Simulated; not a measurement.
# I(V) of V(100) / 4 layers MgO / V(100), part 2 of 2

How much leaks through the barrier in V(100) / 4 layers MgO / V(100)?

unnamed code; plane-wave DFT, PBE+D3(BJ), PAW files; relaxation of a short slab with its lowest layers held; PAW set soft_1 (the session's first sound run).

So far. Step 2 (Relaxing the junction's middle): The largest force component on a free atom ends at 0.013 eV/Å, under the tolerance of 0.03, after 8 steps.

### 3. Current against voltage

Bulk layers are now laid under and over the relaxed middle, so that the leads repeat exactly. The density is solved on a 6×6 mesh with one point along the slab's normal, since vacuum closes the cell; the transmission takes a finer 18×18 mesh, because tunnelling weighs small parts of the zone. The current is taken at 300 K, and the energy step of 0.036 eV resolves that Fermi function; the density is filled with the wider smearing of 0.1 eV, which the coarser mesh needs. The outer part of each lead acts as a reservoir.

This step: plane-wave DFT, PBE, PAW files; density and current solved under bias between two reservoirs (Landauer), middle relaxed in a short slab, bulk layers laid on; PAW set soft_1.

System of this step: V(100) / 4 layers MgO / V(100). The cell holds 39 atoms: 31 V, 4 O and 4 Mg. Cell: a = 3.026 Å, b = 3.026 Å, c = 67.640 Å, α = 90.0°, β = 90.0°, γ = 90.0°. It derives from MgO and V. Regions: left lead, 16 atoms (16 V); barrier, 8 atoms (4 O and 4 Mg); right lead, 15 atoms (15 V). Vacuum lies along c.

Input file input.yaml:

```yaml
crystal:
  lattice:
    - [3.026, 0.0, 0.0]
    - [0.0, 3.026, 0.0]
    - [0.0, 0.0, 67.6399153936]
  atoms:
    - { symbol: V, position: [0.5, 0.5, 0.1034891892] }
    - { symbol: V, position: [0.0, 0.0, 0.1258576382] }
    - { symbol: V, position: [0.5, 0.5, 0.1482260872] }
    - { symbol: V, position: [0.0, 0.0, 0.1705945363] }
    - { symbol: V, position: [0.5, 0.5, 0.1929629853] }
    - { symbol: V, position: [0.0, 0.0, 0.2153314343] }
    - { symbol: V, position: [0.5, 0.5, 0.2376998834] }
    - { symbol: V, position: [0.0, 0.0, 0.2600683324] }
    - { symbol: V, position: [0.5, 0.5, 0.2824367814] }
    - { symbol: V, position: [0.0, 0.0, 0.3048052305] }
    - { symbol: V, position: [0.5, 0.5, 0.3271736795] }
    - { symbol: V, position: [0.0, 0.0, 0.3495421285] }
    - { symbol: V, position: [0.5, 0.5, 0.3719105776] }
    - { symbol: V, position: [0.0, 0.0, 0.3942790266] }
    - { symbol: V, position: [0.5, 0.5, 0.4162462709] }
    - { symbol: V, position: [0.0, 0.0, 0.4350109298] }
    - { symbol: O, position: [0.0, 0.0, 0.465368367] }
    - { symbol: Mg, position: [0.5, 0.5, 0.4642828107] }
    - { symbol: O, position: [0.5, 0.5, 0.4955758678] }
    - { symbol: Mg, position: [0.0, 0.0, 0.495823433] }
    - { symbol: O, position: [0.0, 0.0, 0.5266114239] }
    - { symbol: Mg, position: [0.5, 0.5, 0.5263554766] }
    - { symbol: O, position: [0.5, 0.5, 0.5567962987] }
    - { symbol: Mg, position: [0.0, 0.0, 0.557889618] }
    - { symbol: V, position: [0.5, 0.5, 0.5870559493] }
    - { symbol: V, position: [0.0, 0.0, 0.6057209734] }
    - { symbol: V, position: [0.5, 0.5, 0.6280894224] }
    - { symbol: V, position: [0.0, 0.0, 0.6504578715] }
    - { symbol: V, position: [0.5, 0.5, 0.6728263205] }
    - { symbol: V, position: [0.0, 0.0, 0.6951947695] }
    - { symbol: V, position: [0.5, 0.5, 0.7175632186] }
    - { symbol: V, position: [0.0, 0.0, 0.7399316676] }
    - { symbol: V, position: [0.5, 0.5, 0.7623001166] }
    - { symbol: V, position: [0.0, 0.0, 0.7846685657] }
    - { symbol: V, position: [0.5, 0.5, 0.8070370147] }
    - { symbol: V, position: [0.0, 0.0, 0.8294054637] }
    - { symbol: V, position: [0.5, 0.5, 0.8517739128] }
    - { symbol: V, position: [0.0, 0.0, 0.8741423618] }
    - { symbol: V, position: [0.5, 0.5, 0.8965108108] }
kpoints:
  mp_grid: { grid: [6, 6, 1] }
hamiltonian:
  xc: pbe
  pseudopotentials: { kind: paw, paw: { folder: soft_1 } }
scf:
  occupations: { method: fermi_dirac, width: 0.1 }
  max_iter: 80
output:
  current_voltage:
    leads: [[5, 7], [32, 34]]
    bias: [0.25, 0.5, 1.0]
    kmesh: [18, 18]
    de: 0.036
    electrode_ends: [15, 24]
  write_potential: true
  write_density: true
  volumetric_format: npy
  elf: true
```

Run with:

```bash
dft run input.yaml --threads 4 --pin off --max-ram 15360MiB --backend cpu --events-out ev --progress --plain --runs-dir out
```

Numbers of over 12 decimals in the logs are rounded to 6 here.

What it wrote:

```text
[...]
Crystal: 39 atoms, lattice volume = 619.357 Å³
Basis set: ecut = 420 eV, 11923 PW (Γ)
Bands: 281, of which v1, the nominal top of the filled ones, is band 234 counted from 1 (233 counted from 0)
Symmetry: 8 space group operations
[...]
k-points: 10 of 36
[...]
SCF iter   1: F=—  HF=-100282.938472 eV  |F-HF|=—  |Δ(HF+E_count)|=         —  Δρ=1.10e-1  dr2=1.47e3  ethr=3.10e-3  ⟨swp⟩=8.5  Hψ=12917  notcnv=0
[...]
SCF iter  17: F=-100257.272470 eV  HF=-100257.272471 eV  |F-HF|=8.13e-9  |Δ(HF+E_count)|=   1.60e-9  Δρ=1.02e-6  dr2=2.06e-8  ethr=2.14e-11  ⟨swp⟩=3.0  Hψ=5168  notcnv=0
SCF 1 converged in 17 iterations: F = -100257.272470 eV  dr2 = 2.06e-8
[...]
bias +0 V, iteration  1: dr2 3.33e-1 eV, mean Fermi level 11.9583 eV
bias +0 V, iteration  2: dr2 3.60e-3 eV, mean Fermi level 11.9594 eV
bias +0 V, iteration  3: dr2 9.98e-4 eV, mean Fermi level 11.9577 eV
bias +0 V, iteration  4: dr2 1.45e-4 eV, mean Fermi level 11.9586 eV
bias +0 V, iteration  5: dr2 3.77e-5 eV, mean Fermi level 11.9586 eV
bias +0 V, iteration  6: dr2 1.57e-5 eV, mean Fermi level 11.9586 eV
bias +0 V, iteration  7: dr2 9.48e-7 eV, mean Fermi level 11.9586 eV
bias +0 V, iteration  8: dr2 5.32e-8 eV, mean Fermi level 11.9587 eV
bias +0.25 V, iteration  1: dr2 9.22e2 eV, mean Fermi level 11.9618 eV
bias +0.25 V, iteration  2: dr2 2.26e2 eV, mean Fermi level 11.9565 eV
bias +0.25 V, iteration  3: dr2 1.65e0 eV, mean Fermi level 11.9556 eV
bias +0.25 V, iteration  4: dr2 7.54e-3 eV, mean Fermi level 11.9561 eV
bias +0.25 V, iteration  5: dr2 2.20e-4 eV, mean Fermi level 11.9561 eV
bias +0.25 V, iteration  6: dr2 5.26e-5 eV, mean Fermi level 11.9560 eV
bias +0.25 V, iteration  7: dr2 6.75e-6 eV, mean Fermi level 11.9560 eV
bias +0.25 V, iteration  8: dr2 1.71e-6 eV, mean Fermi level 11.9560 eV
bias +0.25 V, iteration  9: dr2 1.88e-7 eV, mean Fermi level 11.9560 eV
bias +0.25 V, iteration 10: dr2 1.47e-8 eV, mean Fermi level 11.9559 eV
bias +0.5 V, iteration  1: dr2 7.96e-6 eV, mean Fermi level 11.9532 eV
bias +0.5 V, iteration  2: dr2 9.43e-7 eV, mean Fermi level 11.9532 eV
bias +0.5 V, iteration  3: dr2 1.07e-7 eV, mean Fermi level 11.9532 eV
bias +0.5 V, iteration  4: dr2 3.05e-8 eV, mean Fermi level 11.9531 eV
bias +1 V, iteration  1: dr2 7.83e-5 eV, mean Fermi level 11.9476 eV
bias +1 V, iteration  2: dr2 3.41e-6 eV, mean Fermi level 11.9475 eV
bias +1 V, iteration  3: dr2 2.26e-6 eV, mean Fermi level 11.9474 eV
bias +1 V, iteration  4: dr2 8.45e-7 eV, mean Fermi level 11.9473 eV
bias +1 V, iteration  5: dr2 4.15e-7 eV, mean Fermi level 11.9473 eV
bias +1 V, iteration  6: dr2 7.43e-8 eV, mean Fermi level 11.9473 eV
transmission: 229 of 2255 steps passed
transmission: 451 of 2255 steps passed
[...]
transmission: 2255 of 2255 steps passed
[...]
SCF converged after 17 iterations
Free energy (F): -100257.272470 eV
[...]
Internal energy: -100255.565557 eV  (E = F + TS)
E sigma→0 (E₀):  -100256.419014 eV
Entropy (-TS):   -1.706914 eV (-43.767 meV/atom)
Fermi energy:    11.954015 eV
[...]
--- Band table (eV; the first three rows and the last of 10) ---
  k-point 0: bands = [... 230 lower, 12.3676, 12.3706, 12.3976, 12.3976, 12.4155, 12.4155, 12.4372, 12.4480, ... 43 higher]
  k-point 1: bands = [... 230 lower, 12.1917, 12.2050, 12.2185, 12.2847, 12.2862, 12.2889, 12.3109, 12.3919, ... 43 higher]
  k-point 2: bands = [... 230 lower, 12.0596, 12.0669, 12.1192, 12.1689, 12.1743, 12.1970, 12.2000, 12.2192, ... 43 higher]
  k-point 9: bands = [... 230 lower, 11.6947, 11.8074, 11.8074, 12.1350, 12.1350, 12.2363, 12.2363, 12.6334, ... 43 higher]
--- Current–voltage curve ---
  leads      : [5, 7] from 7.00 to 26.67 and [32, 34] from 40.97 to 60.64 Å, reservoirs outside 19.52 and 48.12
  electrodes : end at 29.42 and 39.71 Å
  density    : 540 bands, filled at a thermal energy of 1.000e-1 eV; current at 300 K
  bias (V)   current (A)   every other point   every other energy   edges, levels   drop (V)   electrons moved   misfit (meV)   iterations
        +0      0.0000e0            0.0000e0             0.0000e0        0.0000e0     +0.000            0.00e0           35.7   8
     +0.25    9.5132e-10           1.1063e-9           9.4755e-10      6.0832e-10     +0.250           2.11e-3           35.9   10
      +0.5     2.2498e-9           2.3564e-9            2.2494e-9       3.6023e-9     +0.500           4.22e-3           36.0   4
        +1     4.0680e-9           4.3667e-9            4.0353e-9       5.6711e-9     +1.000           8.44e-3           36.1   6
  At 0 V the conductance is 4.2156e-9 S, 4.6039e10 S/m².
```

Wall time 23 min (4 threads of Intel Xeon Platinum 8375C at 2.90GHz (Ice Lake), shared host); peak memory 7.8 GiB; 85 min of CPU time.

This run has no spin polarisation although its electron count is odd.

Numbers from this step:

| Property | Result |
| --- | --- |
| free energy | -100257.2725 eV |
| energy at zero smearing | -100256.4190 eV |
| Fermi energy | 11.95 eV |
| conductance at 0 V | 4.60e10 S/m² |
| conductance at 0 V per cell | 5.44e-5 G₀ |
| current at 0.25 V | 9.51e-10 A |
| voltage drop at 0.25 V | 0.2499 V |
| current at 0.5 V | 2.25e-9 A |
| voltage drop at 0.5 V | 0.4999 V |
| current at 1 V | 4.07e-9 A |
| voltage drop at 1 V | 0.9997 V |
| cell area | 9.157 Å² |
| I/V at the lowest positive bias, per cell | 4.91e-5 G₀ |

Cell area 9.157 Å². The current through one cell, I by bias:

```tsv
bias (V)	current through one cell, I (nA)
0.000	0
0.250	0.951
0.500	2.25
1.000	4.07
```

Curves for up to five of the biases; the window between the two Fermi levels is ±V/2. Transmission per spin, zone mean against energy, zero at the mean Fermi level; read off at these points:

```tsv
energy (eV)	0 V	0.25 V	0.5 V	1 V
-0.792	-	-	-	7.2e-5
-0.720	-	-	-	6.3e-5
-0.648	-	-	-	4.7e-5
-0.612	-	-	-	2.9e-5
-0.540	-	-	1.3e-4	3.4e-5
-0.468	-	-	8.6e-5	4.6e-5
-0.396	-	6.6e-5	6.2e-5	7.2e-5
-0.360	-	4.9e-5	5.5e-5	6.9e-5
-0.288	8.1e-5	5.2e-5	4.7e-5	6.4e-5
-0.216	6.1e-5	5.8e-5	3.8e-5	6.4e-5
-0.144	6.6e-5	5.2e-5	4.0e-5	7.8e-5
-0.108	6.4e-5	5.4e-5	5.4e-5	5.4e-5
-0.036	5.3e-5	5.2e-5	4.5e-5	7.1e-5
0.000	5.1e-5	4.7e-5	5.0e-5	7.0e-5
0.036	5.3e-5	4.6e-5	5.4e-5	3.9e-5
0.108	5.2e-5	4.4e-5	5.1e-5	2.7e-5
0.144	4.8e-5	4.4e-5	5.1e-5	3.2e-5
0.216	4.8e-5	5.7e-5	1.1e-4	2.4e-5
0.288	1.5e-4	5.6e-5	5.8e-5	2.2e-5
0.360	-	1.0e-4	3.6e-5	1.8e-5
0.396	-	5.7e-5	2.9e-5	1.6e-5
0.468	-	-	2.9e-5	1.8e-5
0.540	-	-	3.8e-5	6.0e-5
0.612	-	-	-	7.0e-5
0.648	-	-	-	6.7e-5
0.720	-	-	-	7.7e-5
0.792	-	-	-	1.5e-4
```

The open channels of the leads at 0 V, zone mean by energy, zero at the Fermi level:

```tsv
energy (eV)	channels left	channels right
-0.288	2.77	2.77
-0.252	2.98	2.98
-0.216	2.90	2.95
-0.180	2.82	2.82
-0.144	2.79	2.80
-0.108	2.77	2.73
-0.072	2.61	2.61
-0.036	2.50	2.53
0.000	2.44	2.44
0.036	2.39	2.42
0.072	2.33	2.33
0.108	2.19	2.22
0.144	2.10	2.10
0.180	2.05	2.05
0.216	1.98	2.01
0.252	1.84	1.84
0.288	1.71	1.71
```

The Hartree potential energy less that at 0 V, planar mean by z:

```tsv
z (Å)	0.25 V (eV)	0.5 V (eV)	1 V (eV)
0.0	-0.00302	-0.0054	-0.00795
2.5	0.0627	0.126	0.255
5.0	0.120	0.240	0.480
7.5	0.122	0.244	0.488
10.0	0.122	0.245	0.489
12.5	0.122	0.245	0.489
15.0	0.122	0.245	0.489
17.5	0.122	0.244	0.487
20.0	0.122	0.244	0.489
22.5	0.122	0.244	0.488
25.0	0.122	0.245	0.489
27.5	0.122	0.243	0.486
30.0	0.121	0.242	0.483
32.5	0.0607	0.121	0.242
35.0	-0.0192	-0.0385	-0.0775
37.5	-0.0938	-0.188	-0.376
40.0	-0.127	-0.255	-0.510
42.5	-0.128	-0.255	-0.511
45.0	-0.128	-0.255	-0.511
47.5	-0.128	-0.255	-0.511
50.0	-0.128	-0.256	-0.512
52.5	-0.128	-0.255	-0.511
55.0	-0.128	-0.256	-0.511
57.5	-0.128	-0.255	-0.511
60.0	-0.128	-0.255	-0.512
62.5	-0.127	-0.255	-0.509
65.0	-0.0723	-0.144	-0.286
```

ELF in the ca plane at fractional y = 0.500, with atoms of V and Mg and O within 0.2 Å of it. It is the smooth field of the valence electrons, not physical close to the nuclei.

Ten even steps from '0' (0.03) to '9' (0.81), each cell a mean:
```
10000012321000000022211223565553235555542245
10000158985100000478841022236631222365322223
02330399998213311799982377524425774244147751
13122397489222131894782588732327886133168872
03231399799223221897882488723327885143168862
00210279997101201699961155325523542255235532
10000035652000000246521112356642113565421124
10000000100000000000011345665555456655654456
```
Columns run along c (16.0 Å, from fractional 0.45 to 0.69 of the cell), rows up along a (3.0 Å). Atoms in or near the plane, at fractional coordinates: Mg at (0.46, 0.50), O at (0.50, 0.50), Mg at (0.53, 0.50), O at (0.56, 0.50), V at (0.59, 0.50), V at (0.63, 0.50), V at (0.67, 0.50).

Valence density in the ca plane at fractional y = 0.500, with atoms of V and Mg and O within 0.2 Å of it. It is the smooth field of the valence electrons, not physical close to the nuclei.

Values in e/Å³, 5 rows by 16 columns, each cell a mean:
```
 0  0  0  0  0  0  0  0  0  0  0  0  0  0  0  0
 3  2  1  2  1  3  1  2  2  4  0  3  2  0  3  2
 8  7  3  4  5 10  2  4  4  8  0  7  5  0  7  5
 1  1  1  1  1  1  1  1  1  2  0  2  1  0  2  1
 0  0  0  0  0  0  0  0  0  0  0  0  0  0  0  0
```
Columns run along c (16.0 Å, from fractional 0.45 to 0.69 of the cell), rows up along a (3.0 Å). Atoms in or near the plane, at fractional coordinates: Mg at (0.46, 0.50), O at (0.50, 0.50), Mg at (0.53, 0.50), O at (0.56, 0.50), V at (0.59, 0.50), V at (0.63, 0.50), V at (0.67, 0.50).

Electrostatic potential energy in the ca plane at fractional y = 0.500, with atoms of V and Mg and O within 0.2 Å of it. With pseudopotentials it is smooth inside the atoms' cores, unlike the true potential.

Ten even steps from '0' (-48 eV) to '9' (14 eV), each cell a mean:
```
99999999999999999999999999999999999999999999
78999986689999876799999887899999999877899999
35999843348998533479999621489854798411699645
34899733336998433359998300179522497100387313
34899733337998433369998500279633597200488424
47999964469999744589999854689977998745899878
89999998899999988999999988999999999988999999
99999999999999999999999999999999999999999999
```
Columns run along c (16.0 Å, from fractional 0.33 to 0.57 of the cell; values clipped at the 3rd and 97th percentile), rows up along a (3.0 Å). Atoms in or near the plane, at fractional coordinates: V at (0.37, 0.50), V at (0.42, 0.50), Mg at (0.46, 0.50), O at (0.50, 0.50), Mg at (0.53, 0.50), O at (0.56, 0.50).

The biased cycles converged, and the potential of a lead differs from one period to the next by at most 36 meV, within some hundredths of an eV as wanted.

By hand: at 1 V the transmission averages 4.6e-5 per spin between −V/2 and V/2, so I ≈ G0 T V = 7.748×10⁻⁵ S × 4.6e-5 × 1 V = 3.6e-9 A, against 4.1e-9 A from the program's sum. The plain mean is rough: it gives the window sharp edges and knows nothing of levels between the steps.

### 4. Differences of the sweep

This step: plane-wave DFT, PBE, PAW files; density and current solved under bias between two reservoirs (Landauer), differences of the sweep; PAW set soft_1.

The dI/dV by differences by bias:

```tsv
bias (V)	dI/dV by differences (G0 a cell)
0.125	4.9e-5
0.375	6.7e-5
0.750	4.7e-5
```

### 5. Outcome

| Item | Value |
| --- | --- |
| conductance at 0 V | 4.6e10 S/m² |
| current density at 0.25 V | 1.04e10 A/m² |
| current density at 0.5 V | 2.46e10 A/m² |
| current density at 1 V | 4.44e10 A/m² |
| voltage drop at 1 V | 1.000 V |

The junction passes 4.4e10 A/m² at 1 V and has a conductance of 4.6e10 S/m² at 0 V. With 5.4e-5 G0 per surface cell the junction is in the tunnelling regime. 100.0 % of the bias falls between the cuts in the two leads at 1 V, the rest at the reservoirs. I/V changes by a factor of 1.1 from 0.25 to 1 V: the curve is uneven, with I/V off by more between them. The program's estimate of what unresolved edges and levels may hide is 1.6 times the current at worst; it passes a fifth at 0.25, 0.5 and 1 V, so those currents, and ratios taken from them, are uncertain by as much. On every other k-point the current differs by up to 16 % (at 0.25 V), so the mesh isn't converged. A semilocal functional makes the barrier's gap too small, which is expected to leave the current too high. The MgO is strained by 1.6 % in plane.

[Logs are printed without paths, hosts, clocks, repeated set-up lines and the standing remarks that a program may print on its own settings, such as how far it seeks lower states.]

[Hosts, paths, dates, database ids (printed as entryN), source tags and the programs' standing remarks are cut or masked in the printed files.]
